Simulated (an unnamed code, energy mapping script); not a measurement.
# LiMnO2 in the alpha-NaFeO2 structure: J from the energies of magnetic orders

Wanted: the magnetic order of LiMnO2 in the alpha-NaFeO2 structure, its couplings and an estimate of its ordering temperature, by PBEsol+U (6 eV).

Calculated with the unnamed code; PBEsol with U = 6 eV on Mn d, ortho-atomic projectors; plane waves, U on orthogonalised atomic orbitals unless named otherwise, collinear spin, no spin–orbit coupling.

## 1. Starting point

It takes space group R-3m (No. 166, trigonal). The conventional cell has a = 2.964 Å, b = 2.964 Å, c = 14.259 Å, α = 90.00°, β = 90.00°, γ = 120.00°. Nearest to Li lie 6 O at 2.13 Å. Nearest to Mn lie 6 O at 2.04 Å. Nearest to O lie 3 Mn at 2.04 Å and 3 Li at 2.13 Å. alpha-NaFeO2 prototype, lattice guessed from radii. Farther neighbours and most contacts between anions are not listed.

This cell was built for the study (alpha-NaFeO2 prototype, lattice guessed from radii), not taken from an experiment; the compound need not form in this structure.

The cell was relaxed beforehand in the unnamed code under PBEsol with U = 4 eV on Mn d, ortho-atomic projectors, D3(BJ) dispersion, from parallel moments.

The U corrects the self-interaction that lets semilocal functionals spread d and f electrons too far. Its value here is typed, not computed.

## 2. A run to fix the orbital filling

A corrected shell can settle in several orbital fillings. One parallel run, with an occupation width a fifth wider than the orders use, therefore is to supply the occupation matrices. All orders start from them.

The input, input.yaml:

```yaml
crystal:
  lattice:
    - [1.482109535, 0.855680257, 4.75310889]
    - [-1.482109535, 0.855680257, 4.75310889]
    - [0.0, -1.71140876, 4.753100205]
  atoms:
    - { symbol: Li, position: [0.0, 0.0, 0.0] }
    - { symbol: Mn, position: [0.5, 0.5, 0.5], spin: 4.5 }
    - { symbol: O, position: [0.243890685, 0.243890685, 0.243890685] }
    - { symbol: O, position: [0.756109315, 0.756109315, 0.756109315] }
magnetization:
  spin_polarized: true
kpoints:
  mp_grid: { grid: [12, 12, 12] }
hamiltonian:
  xc: pbesol
  hubbard:
    sites: [{ species: Mn, l: d, u_eff: 6.0 }]
    projectors: ortho-atomic
scf:
  occupations: { method: fermi_dirac, width: 0.06 }
output:
  eigenvalues: true
```

Started as:

```bash
$ dft run input.yaml --threads 4 --pin off --max-ram 8192MiB --backend cpu --events-out ev --progress --plain --runs-dir out
```

Numbers of over 12 decimals in the logs are rounded to 6 here.

The log of the run:

```text
basis.fft_grid_basis auto: the FFT boxes are laid along the combinations [[1, 0, -1], [0, 1, -1], [0, 0, 1]] of the cell's own vectors, 2.964, 2.964 and 5.052 Å long. The dense box has 20×20×36 points. Along the cell's own vectors, as sized, it would have 36×36×36, 3.24 times as many. Of the 12 symmetry operations that the crystal satisfies within crystal.symmetry.tolerance (time reversal apart; of a slab, those that [...]
Engine: dft, aarch64-unknown-linux-gnu
Pseudopotentials: kind: paw
Pseudopotential: Li, paw, valence charge 3, recommended cutoff 420 eV (normal), Li.paw
Pseudopotential: Mn, paw, valence charge 15, recommended cutoff 420 eV (normal), Mn.paw
Pseudopotential: O, paw, valence charge 6, recommended cutoff 420 eV (normal), O.paw
Functional definition: PBEsol
  exchange = pbesol_x
  correlation = pbesol_c
Crystal: 4 atoms, lattice volume = 36.168 Å³
Basis set: ecut = 420 eV, 681 PW (Γ), FFT grids on a1−a3, a2−a3, a3
Bands: 22, of which v1, the nominal top of the filled ones, is band 15 counted from 1 (14 counted from 0)
Symmetry: 12 space group operations
Space group: R-3m (ITA 166), of the structure as read, at distance tolerance 3.3e-5 Å
Magnetic group: BNS 166.97 (UNI 1327), of the structure as read, at distance tolerance 3.3e-5 Å
k-points: 189 of 1728
Non-local potential: Li, projectors of the file, l = 0: 3, l = 1: 2, l = 2: 1
Non-local potential: Mn, projectors of the file, l = 0: 3, l = 1: 2, l = 2: 3, l = 3: 1
Non-local potential: O, projectors of the file, l = 0: 2, l = 1: 2, l = 2: 1
PAW form: soft (Blöchl's): semilocal exchange-correlation on the pseudo side does not see the compensation charge
PAW frozen core: Mn, regenerated for the run's functional, and the local potential with it (the file was generated under x = pbe(κ = 0.804, μ = 0.219515), c = pbe(β = 0.066725))
PAW frozen core: O, regenerated for the run's functional, and the local potential with it (the file was generated under x = pbe(κ = 0.804, μ = 0.219515), c = pbe(β = 0.066725))
PAW one-centre angular grid: Li, 110 points (default); XC on 64 Gauss nodes
PAW one-centre angular grid: Mn, 590 points (default); XC on 64 Gauss nodes
PAW one-centre angular grid: O, 110 points (default); XC on 64 Gauss nodes
Initial density: superposition of atomic densities (chi_scale 0.1, normalization cell, long waves kept (reshape's long-wave potential 0.12 eV rms))
Starting moments: Σ|m| = 4.5 μB on 1 of 4 sites
Initial wavefunctions: pseudopotential atomic-orbital guess
Functional: x = pbesol(κ = 0.804, μ = 0.123457), c = pbesol(β = 0.046)
[...]
SCF iter  12: F=—  HF=-5192.868929 eV  |F-HF|=—  |Δ(HF+E_count)|=   1.90e-7  Δρ=2.89e-5 (↑2.89e-5 ↓7.76e-6)  dr2=3.51e-7  dr2_m=4.97e-8  M=4.000 μB ∫|m|=4.622 μB  β_m=0.99  ethr=3.99e-9  ⟨swp⟩=2.1  Hψ=11973  notcnv=0  defer=623
SCF iter  13: F=-5192.868929 eV  HF=-5192.868929 eV  |F-HF|=2.27e-8  |Δ(HF+E_count)|=   2.70e-8  Δρ=6.25e-6 (↑6.25e-6 ↓4.48e-6)  dr2=2.80e-8  dr2_m=5.60e-10  M=4.000 μB ∫|m|=4.622 μB  ethr=3.33e-10  ⟨swp⟩=3.6  Hψ=29653  notcnv=0
SCF 1 converged in 13 iterations: F = -5192.868929 eV  dr2 = 2.80e-8
[...]
Symmetry: 4 space group operations
k-points: 476 of 1728
[...]
Starting moments: Σ|m| = 4.5 μB on 1 of 4 sites; this step starts from the density that it was given
[...]
spin=Collinear: Kerker preconditioning applied to the charge; magnetization (m = ρ↑ − ρ↓) channel mixes plain (no charge-response kernel on spin).
[...]
an SCF along what the orbitals of the run's state read of its open shells (or to have them read: on a GPU, or by another smearing), with 8 of the crystal's symmetry operations given up (476 k-points in place of 189), reached no lower state that the run goes on to. This is no proof of a minimum
SCF converged after 13 iterations
Magnetization: 4.0000 μB (17.0000 up, 13.0000 down)
Absolute magnetization: 4.6224 μB (∫|ρ↑−ρ↓|, with the PAW one-centre terms)
Spin contamination: 0.2834 ħ² per cell (⟨S²⟩ above its minimum at these occupations)
Per-site moments (μB) at R_I (Å): [(0.00467003, 0.880423), (3.733258, 0.839457), (-0.146095, 0.839457), (-0.146095, 0.839457)]
Free energy (F): -5192.868929 eV
Harris-Foulkes:  -5192.868929 eV  (|F-HF|=2.27e-8)
Internal energy: -5192.847237 eV  (E = F + TS)
E sigma→0 (E₀):  -5192.858083 eV
Entropy (-TS):   -0.021692 eV (-5.423 meV/atom)
Fermi energy:    9.726563 eV
--- Per-component energies (eV) ---
  E_band       = -381.039934
  E_kinetic    = 670.651212
  E_local      = -3146.034740  (includes V_loc(G=0)·N_el)
  E_nonlocal   = 313.596181
  E_hartree    = 1259.426562
  E_xc         = -268.436598
  E_vxc        = -344.872638  (∫ρ·V_xc dr)
  E_hubbard    = 2.068746  (on-site DFT+U / exact-exchange correction)
  E_vhub       = -11.371756  (the Hubbard potential's part of the band-sum identity)
  E_paw        = -1596.455748  (= ΣΔE_a)
  E_vpaw       = -381.869346  (= ΣTr[D̂ρ^β])
  E_aug_tail   = 0.004794  (compensation charges beyond the density's cutoff)
  E_ewald      = -2427.907872
  E_core_change = 0.240226  (= ΣΔE_core)
  E_smearing   = -0.021692  (= −TS)
  E_closure    = 0.000000  (closes the sum)
  Σ components = -5192.868929   (vs F -5192.868929, Δ=0.00e0)
--- Band table (eV; the first three rows and the last of 378) ---
  k-point 0 ↑: bands = [... 11 lower, 4.4539, 6.7090, 7.8956, 7.8956, 7.9994, 10.2533, 10.2533, 14.0589, ... 3 higher]
  k-point 1 ↑: bands = [... 11 lower, 4.3943, 6.6083, 7.7408, 7.9143, 8.0402, 9.9697, 10.1944, 14.3914, ... 3 higher]
  k-point 2 ↑: bands = [... 11 lower, 4.1998, 6.3438, 7.4347, 7.9092, 7.9811, 9.4896, 10.0627, 15.2274, ... 3 higher]
  k-point 188 ↓: bands = [... 11 lower, 7.5489, 7.5489, 13.9245, 13.9245, 14.0273, 14.9764, 14.9764, 16.0158, ... 3 higher]
Occupation matrices written to <dir>
```

Wall time 46 s (4 threads of Arm Neoverse V1, shared host); peak memory 2.2 GiB; 2.9 min of CPU time.

Read from the output:

```
final state                       : ferromagnetic
electrons in the corrected shells : 5.170 e
largest moment                    : 3.733 μB
```

## 3. Order 1: parallel, cell A of 8 atoms

Each cell gets its own parallel run on the same mesh, so that most of the mesh error cancels in the differences.

The input, input.yaml:

```yaml
crystal:
  lattice:
    - [1.482109535, -2.567089017, -8.685e-06]
    - [1.482109535, 0.855680257, 4.75310889]
    - [-4.446328605, -2.567089017, -8.685e-06]
  atoms:
    - { symbol: Li, position: [0.5, 0.0, 0.5] }
    - { symbol: Li, position: [0.0, 0.0, 0.0] }
    - { symbol: Mn, position: [0.5, 0.5, 0.0], spin: 4.5 }
    - { symbol: Mn, position: [0.0, 0.5, 0.5], spin: 4.5 }
    - { symbol: O, position: [0.5, 0.731672055, 0.743890685] }
    - { symbol: O, position: [0.0, 0.731672055, 0.243890685] }
    - { symbol: O, position: [0.5, 0.268327945, 0.256109315] }
    - { symbol: O, position: [0.0, 0.268327945, 0.756109315] }
magnetization:
  spin_polarized: true
kpoints:
  mp_grid: { grid: [11, 7, 7] }
hamiltonian:
  xc: pbesol
  hubbard:
    sites:
      - { species: Mn, l: d, u_eff: 6.0 }
      - { site: 2, l: d, u_eff: 6.0, starting_ns: [{ spin: up, occupation_matrix: mn2_major }, { spin: down, occupation_matrix: mn2_minor }] }
      - { site: 3, l: d, u_eff: 6.0, starting_ns: [{ spin: up, occupation_matrix: mn2_major }, { spin: down, occupation_matrix: mn2_minor }] }
    projectors: ortho-atomic
    occupation_matrices:
      mn2_major:
        matrix:
          - [0.998, 0.0, 0.0, 0.0, 0.0]
          - [0.0, 0.9, 0.0, 0.0, 0.071]
          - [0.0, 0.0, 0.9, 0.071, 0.0]
          - [0.0, 0.0, 0.071, 0.944, 0.0]
          - [0.0, 0.071, 0.0, 0.0, 0.944]
      mn2_minor:
        matrix:
          - [0.048, 0.0, 0.0, 0.0, 0.0]
          - [0.0, 0.121, 0.0, 0.0, -0.057]
          - [0.0, 0.0, 0.121, -0.057, 0.0]
          - [0.0, 0.0, -0.057, 0.097, 0.0]
          - [0.0, -0.057, 0.0, 0.0, 0.097]
scf:
  occupations: { method: fermi_dirac, width: 0.05 }
output:
  eigenvalues: true
```

The log of the run:

```text
[...]
Crystal: 8 atoms, lattice volume = 72.337 Å³
Basis set: ecut = 420 eV, 1387 PW (Γ)
Bands: 43, of which v1, the nominal top of the filled ones, is band 30 counted from 1 (29 counted from 0)
Symmetry: 8 space group operations
[...]
k-points: 150 of 539
[...]
Starting moments: Σ|m| = 9 μB on 2 of 8 sites
[...]
SCF iter   1: F=—  HF=-10389.417569 eV  |F-HF|=—  |Δ(HF+E_count)|=         —  Δρ=1.05e-1 (↑1.05e-1 ↓9.62e-2)  dr2=2.60e1  dr2_m=1.77e-1  M=8.000 μB ∫|m|=8.485 μB  β_m=1.00  ethr=3.10e-3  ⟨swp⟩=5.8  Hψ=45640  notcnv=0  defer=58
[...]
SCF iter  13: F=-10385.731031 eV  HF=-10385.731031 eV  |F-HF|=6.28e-10  |Δ(HF+E_count)|=   2.05e-8  Δρ=1.56e-6 (↑1.56e-6 ↓4.98e-7)  dr2=8.08e-10  dr2_m=4.66e-10  M=8.000 μB ∫|m|=9.246 μB  ethr=1.67e-10  ⟨swp⟩=9.2  Hψ=42544  notcnv=0
SCF 1 converged in 13 iterations: F = -10385.731031 eV  dr2 = 8.08e-10
[...]
SCF converged after 13 iterations
Magnetization: 8.0000 μB (34.0000 up, 26.0000 down)
Absolute magnetization: 9.2473 μB (∫|ρ↑−ρ↓|, with the PAW one-centre terms)
[...]
Per-site moments (μB) at R_I (Å): [(0.0047404, 0.880423), (0.0047404, 0.880423), (3.733550, 0.839457), (3.733550, 0.839457), (-0.146431, 0.839457), (-0.146431, 0.839457), (-0.146431, 0.839457), (-0.146431, 0.839457)]
Free energy (F): -10385.731031 eV
[...]
Internal energy: -10385.701847 eV  (E = F + TS)
E sigma→0 (E₀):  -10385.716439 eV
Entropy (-TS):   -0.029184 eV (-3.648 meV/atom)
Fermi energy:    9.728503 eV
[...]
--- Specified on-site occupations, and those of the state reported ---
  electrons in the specified blocks: 10.3400 specified, 10.3397 found
  site 2 (l=d) ↑: largest change of an orbital's occupation 0.0009; electrons 4.6860 specified, 4.6853 found; spectral distance 0.0008
[...]
site 2 (l=d) ↓: largest change of an orbital's occupation 0.0004; electrons 0.4840 specified, 0.4846 found; spectral distance 0.0005
[...]
--- Band table (eV; the first three rows and the last of 300) ---
  k-point 0 ↑: bands = [... 26 lower, 6.4848, 6.7086, 6.7706, 7.8952, 7.8956, 7.9986, 10.1186, 10.2527, ... 9 higher]
  k-point 1 ↑: bands = [... 26 lower, 6.6326, 6.6862, 6.8251, 7.7474, 7.9156, 8.0391, 10.0530, 10.0588, ... 9 higher]
  k-point 2 ↑: bands = [... 26 lower, 6.5279, 6.9442, 7.1009, 7.4314, 7.9250, 8.0557, 9.6661, 9.8951, ... 9 higher]
  k-point 149 ↓: bands = [... 26 lower, 13.6005, 13.7134, 14.2983, 14.3942, 14.6868, 14.7420, 14.9735, 15.0901, ... 9 higher]
Occupation matrices written to <dir>
```

It took 18 s on 4 threads; peak memory 0.97 GiB; 66 s of CPU time.

Spin moment in the sphere by atom:

```tsv
atom	spin moment in the sphere (μB)
Li1	0.00
Li2	0.00
Mn3	3.73
Mn4	3.73
O5	-0.15
O6	-0.15
O7	-0.15
O8	-0.15
```

The run ends ferromagnetic.

## 4. Compensated +− start in cell A (8 atoms)

This order reverses 4 of the 6 neighbours at 2.96 Å, 4 of the 6 neighbours at 5.05 Å and 4 of the 6 neighbours at 5.13 Å, counted for an average magnetic atom.

Changes to input.yaml since step 3:

```diff
@@ -9,3 +9,3 @@
     - { symbol: Mn, position: [0.5, 0.5, 0.0], spin: 4.5 }
-    - { symbol: Mn, position: [0.0, 0.5, 0.5], spin: 4.5 }
+    - { symbol: Mn, position: [0.0, 0.5, 0.5], spin: -4.5 }
     - { symbol: O, position: [0.5, 0.731672055, 0.743890685] }
@@ -24,3 +24,3 @@
       - { site: 2, l: d, u_eff: 6.0, starting_ns: [{ spin: up, occupation_matrix: mn2_major }, { spin: down, occupation_matrix: mn2_minor }] }
-      - { site: 3, l: d, u_eff: 6.0, starting_ns: [{ spin: up, occupation_matrix: mn2_major }, { spin: down, occupation_matrix: mn2_minor }] }
+      - { site: 3, l: d, u_eff: 6.0, starting_ns: [{ spin: up, occupation_matrix: mn2_minor }, { spin: down, occupation_matrix: mn2_major }] }
     projectors: ortho-atomic
```

The log of the run:

```text
[...]
Crystal: 8 atoms, lattice volume = 72.337 Å³
Basis set: ecut = 420 eV, 1387 PW (Γ)
Bands: 43, of which v1, the nominal top of the filled ones, is band 30 counted from 1 (29 counted from 0)
Symmetry: 4 space group operations
[...]
k-points: 150 of 539
[...]
Starting moments: Σ|m| = 9 μB on 2 of 8 sites
Starting magnetic order: antiferromagnet; a translation exchanges its spin sublattices: spin-degenerate at every k-point
[...]
SCF iter   1: F=—  HF=-10389.394070 eV  |F-HF|=—  |Δ(HF+E_count)|=         —  Δρ=1.03e-1 (↑1.03e-1 ↓1.03e-1)  dr2=2.72e1  dr2_m=1.83e-1  M=0.000 μB ∫|m|=8.453 μB  β_m=1.00  ethr=3.10e-3  ⟨swp⟩=5.4  Hψ=22355  notcnv=0  defer=185
[...]
SCF iter  17: F=-10385.680461 eV  HF=-10385.680461 eV  |F-HF|=5.93e-9  |Δ(HF+E_count)|=   4.35e-8  Δρ=4.25e-6 (↑4.25e-6 ↓4.25e-6)  dr2=6.28e-9  dr2_m=6.91e-9  M=0.000 μB ∫|m|=8.830 μB  ethr=1.46e-10  ⟨swp⟩=1.7  Hψ=18220  notcnv=0
SCF 1 converged in 17 iterations: F = -10385.680461 eV  dr2 = 6.28e-9
[...]
SCF converged after 17 iterations
an eigenvalue changed by more than its tolerance at an iteration that met the thresholds in force, so the SCF went on 1 time: the last check found none over its tolerance
Magnetization: 0.0000 μB (30.0000 up, 30.0000 down)
Absolute magnetization: 8.8494 μB (∫|ρ↑−ρ↓|, with the PAW one-centre terms)
[...]
Per-site moments (μB) at R_I (Å): [(0.000290482, 0.880423), (-0.000290482, 0.880423), (3.638284, 0.839457), (-3.638284, 0.839457), (-0.072998, 0.839457), (0.072998, 0.839457), (-0.072998, 0.839457), (0.072998, 0.839457)]
Free energy (F): -10385.680461 eV
[...]
Internal energy: -10385.660981 eV  (E = F + TS)
E sigma→0 (E₀):  -10385.670721 eV
Entropy (-TS):   -0.019480 eV (-2.435 meV/atom)
Fermi energy:    9.719918 eV
[...]
--- Specified on-site occupations, and those of the state reported ---
  electrons in the specified blocks: 10.3400 specified, 10.3070 found
[...]
--- Band table (eV; the first three rows and the last of 300) ---
  k-point 0 ↑: bands = [... 26 lower, 7.7943, 7.8660, 7.9823, 9.7753, 10.4015, 13.4260, 14.0593, 14.1382, ... 9 higher]
  k-point 1 ↑: bands = [... 26 lower, 7.6148, 7.8493, 7.9800, 9.7694, 10.2858, 13.4220, 14.1296, 14.1428, ... 9 higher]
  k-point 2 ↑: bands = [... 26 lower, 7.2208, 7.7858, 7.9690, 9.7591, 10.0441, 13.3971, 14.1099, 14.1719, ... 9 higher]
  k-point 149 ↓: bands = [... 26 lower, 7.0423, 7.1179, 7.2718, 9.2687, 9.9483, 13.6589, 13.7639, 14.0942, ... 9 higher]
Occupation matrices written to <dir>
```

Run time: 14 s. Hardware: 4 threads; peak memory 0.93 GiB.

Spin moment in the sphere by atom:

```tsv
atom	spin moment in the sphere (μB)
Li1	0.00
Li2	0.00
Mn3	3.64
Mn4	-3.64
O5	-0.07
O6	0.07
O7	-0.07
O8	0.07
```

The run ends antiferromagnetic, 22.86 meV a magnetic atom above the parallel order of its cell, a difference that unlike orbital or electronic states can set, not exchange alone (energies taken at zero occupation width, not the printed F).

## 5. Run 3 (parallel; cell B, 8 atoms)

A new cell needs its own zero of energy.

This run holds the same structure in another cell (b 5.052 → 2.964 Å, c 5.134 → 9.659 Å, α 109.8 → 81.2°, β 90.0 → 81.2°, γ 90.0 → 60.0°).

The input, input.yaml:

```yaml
crystal:
  lattice:
    - [1.482109535, -2.567089017, -8.685e-06]
    - [2.96421907, 0.0, 0.0]
    - [1.482109535, -0.855728503, 9.506209095]
  atoms:
    - { symbol: Li, position: [0.0, 0.0, 0.0] }
    - { symbol: Li, position: [0.5, 0.5, 0.5] }
    - { symbol: Mn, position: [0.75, 0.75, 0.75], spin: 4.5 }
    - { symbol: Mn, position: [0.25, 0.25, 0.25], spin: 4.5 }
    - { symbol: O, position: [0.878054658, 0.878054658, 0.365836028] }
    - { symbol: O, position: [0.378054658, 0.378054658, 0.865836028] }
    - { symbol: O, position: [0.621945342, 0.621945342, 0.134163972] }
    - { symbol: O, position: [0.121945342, 0.121945342, 0.634163972] }
magnetization:
  spin_polarized: true
kpoints:
  mp_grid: { grid: [12, 12, 12] }
hamiltonian:
  xc: pbesol
  hubbard:
    sites:
      - { species: Mn, l: d, u_eff: 6.0 }
      - { site: 2, l: d, u_eff: 6.0, starting_ns: [{ spin: up, occupation_matrix: mn2_major }, { spin: down, occupation_matrix: mn2_minor }] }
      - { site: 3, l: d, u_eff: 6.0, starting_ns: [{ spin: up, occupation_matrix: mn2_major }, { spin: down, occupation_matrix: mn2_minor }] }
    projectors: ortho-atomic
    occupation_matrices:
      mn2_major:
        matrix:
          - [0.998, 0.0, 0.0, 0.0, 0.0]
          - [0.0, 0.9, 0.0, 0.0, 0.071]
          - [0.0, 0.0, 0.9, 0.071, 0.0]
          - [0.0, 0.0, 0.071, 0.944, 0.0]
          - [0.0, 0.071, 0.0, 0.0, 0.944]
      mn2_minor:
        matrix:
          - [0.048, 0.0, 0.0, 0.0, 0.0]
          - [0.0, 0.121, 0.0, 0.0, -0.057]
          - [0.0, 0.0, 0.121, -0.057, 0.0]
          - [0.0, 0.0, -0.057, 0.097, 0.0]
          - [0.0, -0.057, 0.0, 0.0, 0.097]
scf:
  occupations: { method: fermi_dirac, width: 0.05 }
output:
  eigenvalues: true
```

The log of the run:

```text
[...]
k-point 0 ↑: bands = [... 26 lower, 7.2567, 7.7924, 7.7924, 7.8950, 7.8950, 7.9987, 10.2529, 10.2529, ... 9 higher]
  k-point 1 ↑: bands = [... 26 lower, 7.2664, 7.7942, 7.7942, 7.8932, 7.8932, 7.9836, 10.2536, 10.2536, ... 9 higher]
  k-point 2 ↑: bands = [... 26 lower, 7.2955, 7.7993, 7.7993, 7.8880, 7.8880, 7.9401, 10.2562, 10.2562, ... 9 higher]
  k-point 188 ↓: bands = [... 26 lower, 14.2304, 14.2304, 14.4240, 14.4240, 14.4658, 14.4658, 15.0529, 15.0529, ... 9 higher]
Occupation matrices written to <dir>
[key lines of the parts left out:]
SCF converged after 13 iterations
Magnetization: 8.0000 μB (34.0000 up, 26.0000 down)
Free energy (F): -10385.731244 eV
Fermi energy:    9.725316 eV
```

Wall time 23 s (4 threads); peak memory 1.1 GiB; 87 s of CPU time.

The run ends ferromagnetic. For each magnetic atom its energy differs from the parallel run of the first cell by -0.01 meV, an error that one common reference would have brought in.

(Part 1 of 2 ends here.)

[Logs and program files are shortened in this print: banners, set-up blocks, solver, clock and traceback lines can be left out without a mark of their own.]

[Logs are printed without paths, hosts, clocks, repeated set-up lines and the standing remarks that a program may print on its own settings, such as how far it seeks lower states.]

[Hosts, paths, dates, database ids (printed as entryN), source tags and the programs' standing remarks are cut or masked in the printed files.]

[Where a cell is said to come from a database of computed structures, the database is the Materials Project.]
